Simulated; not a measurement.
# Which site? C in place of N in random wurtzite alloy of AlN and GaN (72 atoms)

At which site of random wurtzite alloy of AlN and GaN (72 atoms) does C in place of N cost least, and what about the site decides it?

Method: Kohn-Sham DFT, PBE, PAW (set soft_2), plane waves.

### 1. Set-up

The cell holds 72 atoms: 27 Al, 36 N and 9 Ga. Its edges and angles: a = 9.394 Å, b = 9.394 Å, c = 10.066 Å, α = 90.0°, β = 90.0°, γ = 120.0°. It derives from AlN (wurtzite) and GaN, repeated 3×3×2. Wurtzite AlN, 3 x 3 x 2 conventional cells, 9 of 36 Al sites given to Ga at random (x = 0.250), lattice by Vegard's rule (a = 3.131 Å, c = 5.033 Å); not relaxed, displaced by a Gaussian of 0.02 Å.

Structure file:

```xyz
72
Lattice="9.3939 0.0000 0.0000 -4.6970 8.1354 0.0000 0.0000 0.0000 10.0656" Properties=species:S:1:pos:R:3 pbc="T T T"
Al    0.0067    0.0172    0.0108
N    -0.0149    1.8314    0.6042
Al   -0.0002    1.8074    2.4973
N     9.3558    0.0129    3.1050
Ga    0.0060    0.0132    5.0238
N    -0.0258    1.8261    5.6372
Al   -0.0129    1.8221    7.5211
N     0.0060    0.0386    8.1398
Al    7.8076    2.7367    0.0045
N    -1.6100    4.4928    0.6023
Al   -1.5839    4.5121    2.5012
N     7.8112    2.7218    3.1243
Ga   -1.5700    2.7480    4.9968
N    -1.5699    4.5133    5.6446
Al   -1.5901    4.4915    7.5484
N     7.8161    2.7252    8.1423
Al    6.2354    5.4097   10.0386
N    -3.1278    7.2208    0.5830
Al   -3.1504    7.2349    2.5551
N     6.2421    5.4065    3.1100
Al    6.2188    5.4010    5.0590
N    -3.1269    7.2297    5.6554
Al   -3.1050    7.2414    7.5398
N    -3.1323    5.4535    8.1203
Al    3.1630    0.0086    0.0056
N     3.1544    1.8120    0.5943
Al    3.1296    1.8475    2.4979
N    -1.5853    8.1257    3.1352
Al   -1.5534    8.1195    5.0537
N     3.1487    1.7843    5.6139
Al    3.1403    1.8061    7.5394
N     3.1163    0.0002    8.1703
Al    1.6013    2.7057   10.0595
N     1.5648    4.5418    0.6143
Al    1.5764    4.4932    2.5070
N     1.5594    2.7404    3.1467
Ga    1.5846    2.7304    5.0547
N     1.5849    4.5739    5.6296
Al    1.6055    4.5525    7.5683
N     1.5763    2.7312    8.1187
Al   -0.0345    5.4215   10.0540
N    -0.0010    7.2309    0.6502
Al   -0.0135    7.2091    2.5171
N    -0.0142    5.4224    3.1115
Al   -0.0045    5.4146    5.0355
N    -0.0304    7.2260    5.6487
Ga    0.0065    7.2539    7.5371
N     0.0200    5.4484    8.1417
Ga    6.2817    0.0281    0.0182
N     6.2763    1.8319    0.5681
Ga    6.2766    1.8095    2.4995
N     1.5900    8.1201    3.1355
Al    6.2560    0.0311    5.0595
N     6.2219    1.8374    5.6595
Al    6.3145    1.7943    7.5849
N     6.2635    0.0287    8.1515
Al    4.6895    2.7093   10.0478
N     4.6871    4.5209    0.6240
Al    4.6792    4.5027    2.5076
N     4.7101    2.7058    3.1037
Al    4.6849    2.7061    5.0005
N     4.7008    4.5412    5.6416
Al    4.6791    4.5141    7.5377
N     4.6874    2.6972    8.1644
Ga    3.1214    5.4221    0.0161
N     3.1342    7.2908    0.5980
Ga    3.1290    7.2115    2.5105
N     3.1502    5.4152    3.1145
Al    3.1594    5.3764    5.0619
N     3.1567    7.2249    5.5951
Ga    3.1221    7.2377    7.5364
N     3.1127    5.4155    8.1500
```

What the set-up can't give: Sampling is at Γ alone, for a cell whose shortest periodic width is 8 Å.

### 2. Single point at the start

The forces at the start show how far the geometry lies from a minimum of this functional.

Input file input.yaml:

```yaml
crystal:
  lattice:
    - [9.3939, 0.0, 0.0]
    - [-4.69695, 8.13536, 0.0]
    - [0.0, 0.0, 10.0656]
  atoms:
    - { symbol: Al, position: [0.00177, 0.00212, 0.00107] }
    - { symbol: "N", position: [0.11097, 0.22512, 0.06003] }
    - { symbol: Al, position: [0.11106, 0.22216, 0.2481] }
    - { symbol: "N", position: [0.99674, 0.00159, 0.30848] }
    - { symbol: Ga, position: [0.00145, 0.00162, 0.49911] }
    - { symbol: "N", position: [0.10948, 0.22446, 0.56005] }
    - { symbol: Al, position: [0.11061, 0.22397, 0.74721] }
    - { symbol: "N", position: [0.00301, 0.00475, 0.80868] }
    - { symbol: Al, position: [0.99934, 0.3364, 0.00045] }
    - { symbol: "N", position: [0.10474, 0.55226, 0.05984] }
    - { symbol: Al, position: [0.10871, 0.55463, 0.24849] }
    - { symbol: "N", position: [0.9988, 0.33457, 0.31039] }
    - { symbol: Ga, position: [0.00176, 0.33779, 0.49642] }
    - { symbol: "N", position: [0.11027, 0.55477, 0.56078] }
    - { symbol: Al, position: [0.10678, 0.5521, 0.74992] }
    - { symbol: "N", position: [0.99953, 0.33498, 0.80892] }
    - { symbol: Al, position: [0.99625, 0.66496, 0.99732] }
    - { symbol: "N", position: [0.11083, 0.88758, 0.05792] }
    - { symbol: Al, position: [0.10929, 0.88932, 0.25384] }
    - { symbol: "N", position: [0.99677, 0.66457, 0.30897] }
    - { symbol: Al, position: [0.99395, 0.66389, 0.5026] }
    - { symbol: "N", position: [0.11147, 0.88867, 0.56185] }
    - { symbol: Al, position: [0.11453, 0.89012, 0.74907] }
    - { symbol: "N", position: [0.00174, 0.67035, 0.80674] }
    - { symbol: Al, position: [0.33724, 0.00106, 0.00056] }
    - { symbol: "N", position: [0.44716, 0.22273, 0.05904] }
    - { symbol: Al, position: [0.4467, 0.22709, 0.24816] }
    - { symbol: "N", position: [0.33065, 0.99881, 0.31148] }
    - { symbol: Al, position: [0.33366, 0.99805, 0.50208] }
    - { symbol: "N", position: [0.44485, 0.21933, 0.55773] }
    - { symbol: Al, position: [0.4453, 0.22201, 0.74903] }
    - { symbol: "N", position: [0.33175, 2.0e-05, 0.81171] }
    - { symbol: Al, position: [0.33675, 0.33258, 0.99939] }
    - { symbol: "N", position: [0.44572, 0.55828, 0.06103] }
    - { symbol: Al, position: [0.44396, 0.5523, 0.24907] }
    - { symbol: "N", position: [0.33443, 0.33685, 0.31262] }
    - { symbol: Ga, position: [0.33649, 0.33562, 0.50218] }
    - { symbol: "N", position: [0.44983, 0.56222, 0.55929] }
    - { symbol: Al, position: [0.45071, 0.5596, 0.7519] }
    - { symbol: "N", position: [0.33566, 0.33572, 0.80658] }
    - { symbol: Al, position: [0.32953, 0.66641, 0.99885] }
    - { symbol: "N", position: [0.4443, 0.88882, 0.0646] }
    - { symbol: Al, position: [0.44163, 0.88614, 0.25007] }
    - { symbol: "N", position: [0.33175, 0.66652, 0.30912] }
    - { symbol: Al, position: [0.3323, 0.66556, 0.50027] }
    - { symbol: "N", position: [0.44087, 0.88822, 0.56119] }
    - { symbol: Ga, position: [0.44652, 0.89165, 0.7488] }
    - { symbol: "N", position: [0.33699, 0.66972, 0.80886] }
    - { symbol: Ga, position: [0.67043, 0.00345, 0.00181] }
    - { symbol: "N", position: [0.78071, 0.22518, 0.05644] }
    - { symbol: Ga, position: [0.77937, 0.22243, 0.24832] }
    - { symbol: "N", position: [0.66832, 0.99813, 0.31151] }
    - { symbol: Al, position: [0.66787, 0.00382, 0.50265] }
    - { symbol: "N", position: [0.77526, 0.22585, 0.56226] }
    - { symbol: Al, position: [0.78247, 0.22055, 0.75355] }
    - { symbol: "N", position: [0.66853, 0.00353, 0.80984] }
    - { symbol: Al, position: [0.66572, 0.33303, 0.99823] }
    - { symbol: "N", position: [0.77681, 0.55571, 0.06199] }
    - { symbol: Al, position: [0.77485, 0.55347, 0.24913] }
    - { symbol: "N", position: [0.6677, 0.3326, 0.30835] }
    - { symbol: Al, position: [0.66503, 0.33263, 0.49679] }
    - { symbol: "N", position: [0.77952, 0.55821, 0.56048] }
    - { symbol: Al, position: [0.77553, 0.55487, 0.74886] }
    - { symbol: "N", position: [0.66475, 0.33154, 0.81112] }
    - { symbol: Ga, position: [0.66552, 0.66649, 0.0016] }
    - { symbol: "N", position: [0.78174, 0.89619, 0.05941] }
    - { symbol: Ga, position: [0.77631, 0.88644, 0.24941] }
    - { symbol: "N", position: [0.66816, 0.66564, 0.30942] }
    - { symbol: Al, position: [0.66676, 0.66087, 0.50289] }
    - { symbol: "N", position: [0.78008, 0.88808, 0.55586] }
    - { symbol: Ga, position: [0.77718, 0.88966, 0.74873] }
    - { symbol: "N", position: [0.66419, 0.66568, 0.80969] }
kpoints:
  mp_grid: { grid: [1, 1, 1] }
hamiltonian:
  xc: pbe
scf:
  occupations: { method: gaussian, width: 0.05 }
output:
  forces: true
```

Run with:

```bash
dft run input.yaml --threads 4 --pin off --max-ram 8192MiB --backend cpu --events-out ev --progress --plain --runs-dir out
```

Numbers of over 12 decimals in the logs are rounded to 6 here.

What it wrote:

```text
[...]
Pseudopotentials: kind: paw
Pseudopotential: Al, paw, valence charge 3, recommended cutoff 420 eV (normal), Al.paw
Pseudopotential: N, paw, valence charge 5, recommended cutoff 420 eV (normal), N.paw
Pseudopotential: Ga, paw, valence charge 13, recommended cutoff 420 eV (normal), Ga.paw
[... 5 lines on functional and potentials left out ...]
Crystal: 72 atoms, lattice volume = 769.241 Å³
Basis set: ecut = 420 eV, 14937 PW (Γ), exchange–correlation on 128×128×144 points (8 copies of the dense FFT grid, shifted against one another)
Bands: 261, of which v1, the nominal top of the filled ones, is band 189 counted from 1 (188 counted from 0)
Symmetry: 1 space group operations
Space group: P1 (ITA 1), of the structure as read, at distance tolerance 9.2e-5 Å
k-points: 1
[... 7 lines on functional and potentials left out ...]
Initial density: superposition of atomic densities (neutral atoms: chi_scale 0, normalization atom), corrected by the library's trained network
Initial wavefunctions: pseudopotential atomic-orbital guess
[...]
SCF iter   1: F=—  HF=-62460.399417 eV  |F-HF|=—  |Δ(HF+E_count)|=         —  Δρ=4.32e-3  dr2=1.56e-1  ethr=1.77e-3  ⟨swp⟩=6.0  Hψ=1035  notcnv=0  defer=55
preconditioner: auto → Resta (q_TF=auto, 2.424 Å⁻¹)  ε∞=4.1  [insulator: Δε(μ)=3.512 eV  Ē_g=14.689 eV  σ=0.050 eV  W_gap=1.00  n_scr=198 (ndim 8)  ℏωp=26.0 eV  f_vac=0.000  D(μ)=0.00/eV (n_scr^D=0)  ε∞_Penn≈4.1]
SCF iter   2: F=—  HF=-62460.362240 eV  |F-HF|=—  |Δ(HF+E_count)|=   3.72e-2  Δρ=1.74e-3  dr2=1.67e-2  ethr=4.12e-5  ⟨swp⟩=2.0  Hψ=489  notcnv=0  defer=64
SCF iter   3: F=—  HF=-62460.362629 eV  |F-HF|=—  |Δ(HF+E_count)|=   3.89e-4  Δρ=8.21e-4  dr2=4.53e-3  ethr=4.41e-6  ⟨swp⟩=1.0  Hψ=193  notcnv=0  defer=22
automatic band count: iteration 3 solves 219 bands in place of 261: the levels show a gap, and the empty bands left out lie too high to hold charge; the band table lists the bands solved (type scf.n_extra_bands for more)
SCF iter   4: F=—  HF=-62460.363273 eV  |F-HF|=—  |Δ(HF+E_count)|=   6.43e-4  Δρ=1.86e-4  dr2=2.18e-4  ethr=1.20e-6  ⟨swp⟩=3.0  Hψ=382  notcnv=0  defer=22
SCF iter   5: F=—  HF=-62460.363213 eV  |F-HF|=—  |Δ(HF+E_count)|=   5.97e-5  Δρ=8.07e-5  dr2=3.78e-5  ethr=5.78e-8  ⟨swp⟩=2.0  Hψ=382  notcnv=0  defer=22
SCF iter   6: F=—  HF=-62460.361019 eV  |F-HF|=—  |Δ(HF+E_count)|=   2.19e-3  Δρ=2.70e-5  dr2=5.35e-6  ethr=9.99e-9  ⟨swp⟩=2.0  Hψ=382  notcnv=0  defer=22
SCF iter   7: F=—  HF=-62460.361021 eV  |F-HF|=—  |Δ(HF+E_count)|=   1.42e-6  Δρ=8.80e-6  dr2=5.05e-7  ethr=1.42e-9  ⟨swp⟩=2.0  Hψ=404  notcnv=0  defer=26
SCF iter   8: F=-62460.361021 eV  HF=-62460.361021 eV  |F-HF|=3.30e-9  |Δ(HF+E_count)|=   2.49e-7  Δρ=2.33e-6  dr2=4.41e-8  ethr=2.65e-11  ⟨swp⟩=4.0  Hψ=709  notcnv=0
SCF 1 converged in 8 iterations: F = -62460.361021 eV  dr2 = 4.41e-8
[...]
SCF converged after 8 iterations
Free energy (F): -62460.361021 eV
Harris-Foulkes:  -62460.361021 eV  (|F-HF|=3.30e-9)
Internal energy: -62460.361021 eV  (E = F + TS)
E sigma→0 (E₀):  -62460.361021 eV
Fermi energy:    9.698150 eV
--- Per-component energies (eV) ---
[...]
Σ components = -62460.361021   (vs F -62460.361021, Δ=0.00e0)
--- Forces (eV/Å), atoms counted from 1 ---
  atom   1  Al     0.24104937     0.01588624    -0.34185206
  atom   2  N      0.46291605     0.10745351    -0.23810226
  atom   3  Al    -0.15175313     0.21603386     0.45489858
  atom   4  N      1.52279169     0.58244476    -0.61219828
[...]
atom  72  N      0.82267026    -0.39745083    -0.44433775
  max |Σ_I F_I| component: 2.82e-4 eV/Å
```

Elapsed: 10 s, on 4 threads of Intel Xeon Platinum 8175M at 2.50GHz (Skylake/Cascade Lake), shared host; peak memory 1 GiB; 26 s of CPU time.

The column dr2 measures how far the density is from self-consistency, as an energy; F and HF (Harris–Foulkes) agree once it is small.

The r.m.s. force at the start is 0.54 eV/Å.

### 3. Relaxation

The atoms are relaxed in the fixed cell, aiming at the force tolerance of the input.

Input file input.yaml:

```yaml
crystal:
  lattice:
    - [9.3939, 0.0, 0.0]
    - [-4.69695, 8.13536, 0.0]
    - [0.0, 0.0, 10.0656]
  atoms:
    [... the 72 atom lines of step 2 ...]
kpoints:
  mp_grid: { grid: [1, 1, 1] }
hamiltonian:
  xc: pbe
scf:
  occupations: { method: gaussian, width: 0.05 }
output:
  forces: true
relax:
  f_tol: 0.05
  max_steps: 120
```

What it wrote:

```text
[...]
Crystal: 72 atoms, lattice volume = 769.241 Å³
Basis set: ecut = 420 eV, 14937 PW (Γ), exchange–correlation on 128×128×144 points (8 copies of the dense FFT grid, shifted against one another)
Bands: 261, of which v1, the nominal top of the filled ones, is band 189 counted from 1 (188 counted from 0)
Symmetry: 1 space group operations
[...]
k-points: 1
[...]
SCF iter   1: F=—  HF=-62460.399417 eV  |F-HF|=—  |Δ(HF+E_count)|=         —  Δρ=4.32e-3  dr2=1.56e-1  ethr=1.77e-3  ⟨swp⟩=6.0  Hψ=1035  notcnv=0  defer=55
[...]
SCF iter   6: F=-62460.361019 eV  HF=-62460.361019 eV  |F-HF|=3.00e-7  |Δ(HF+E_count)|=   1.27e-5  Δρ=2.54e-5  dr2=4.80e-6  ethr=9.94e-9  ⟨swp⟩=2.0  Hψ=798  notcnv=0
SCF 1 converged in 6 iterations: F = -62460.361019 eV  dr2 = 4.80e-6
[...]
relax step   1: F+E_penalty+E_count = -62460.36101904 eV  Δ(F+E_penalty+E_count) = +0.000e0 eV  max|allowed force component| = 1.577e0 eV/Å  Δτ_max = 0.0000 Å  (6 SCF iters, dr2 threshold 6.25e-5 eV, accepted)
[...]
relax step   2: F+E_penalty+E_count = -62461.41165513 eV  Δ(F+E_penalty+E_count) = -1.051e0 eV  max|allowed force component| = 7.613e-1 eV/Å  Δτ_max = 0.0573 Å  (6 SCF iters, dr2 threshold 1.00e-4 eV, accepted)
[...]
relax step   3: F+E_penalty+E_count = -62461.75910863 eV  Δ(F+E_penalty+E_count) = -3.475e-1 eV  max|allowed force component| = 4.214e-2 eV/Å  Δτ_max = 0.0443 Å  (6 SCF iters, dr2 threshold 3.62e-5 eV, accepted)
[...]
relax step   4: F+E_penalty+E_count = -62461.75910935 eV  Δ(F+E_penalty+E_count) = -7.165e-7 eV  max|allowed force component| = 4.208e-2 eV/Å  Δτ_max = 0.0000 Å  (4 SCF iters, accepted)
SCF converged after 4 iterations
Free energy (F): -62461.759109 eV
[...]
Internal energy: -62461.759109 eV  (E = F + TS)
E sigma→0 (E₀):  -62461.759109 eV
Fermi energy:    9.646375 eV
[...]
--- Forces (eV/Å), atoms counted from 1 ---
  atom   1  Al     0.02743379     0.01778526     0.02025363
  atom   2  N     -0.01223122    -0.01947362    -0.00347524
  atom   3  Al     0.00686918     0.01538231    -0.01424593
  atom   4  N     -0.00245497    -0.00931902     0.01128232
  atom   5  Ga     0.00400701     0.02866038     0.00037244
  atom   6  N      0.00125924    -0.02487990     0.00092346
  atom   7  Al     0.00168769     0.01916866     0.04208272
  atom   8  N     -0.01436830    -0.01472126    -0.00707798
  atom   9  Al     0.00498378     0.00209517    -0.02046510
  atom  10  N     -0.00686043     0.00329797     0.00273061
  atom  11  Al     0.01793832     0.00049701    -0.00298711
  atom  12  N      0.01153031     0.01116699    -0.01366105
  atom  13  Ga     0.01745344    -0.00601438     0.02463187
  atom  14  N     -0.00739413     0.00938328    -0.01121525
[...]
atom  71  Ga     0.00560342     0.00897054     0.00585852
  atom  72  N      0.00761028     0.01490049     0.00142574
  max |Σ_I F_I| component: 1.21e-4 eV/Å
--- Relaxed structure (4 steps of the walk, 4 accepted, 0 SCFs on fresh bases) ---
  F+E_penalty+E_count = -62461.75910935 eV   max|allowed force component| = 4.208e-2 eV/Å
  atoms:
    - { symbol: Al, position: [0.00279256, 0.00119739, 0.000100859] }
    - { symbol: N, position: [0.111429, 0.223263, 0.056883] }
    - { symbol: Al, position: [0.112874, 0.223885, 0.246340] }
    - { symbol: N, position: [1.006977, 0.00431564, 0.304576] }
[...]
- { symbol: N, position: [0.663914, 0.661048, 0.804671] }
```

It took 14 s on 4 threads; peak memory 1 GiB; 51 s of CPU time.

The relaxation converged after 4 steps, 1.40 eV below its start, with a largest force component of 0.042 eV/Å.

(Part 1 of 3 ends here.)

[Logs are printed without paths, hosts, clocks, repeated set-up lines and the standing remarks that a program may print on its own settings, such as how far it seeks lower states.]

[Hosts, paths, dates, database ids (printed as entryN), source tags and the programs' standing remarks are cut or masked in the printed files.]
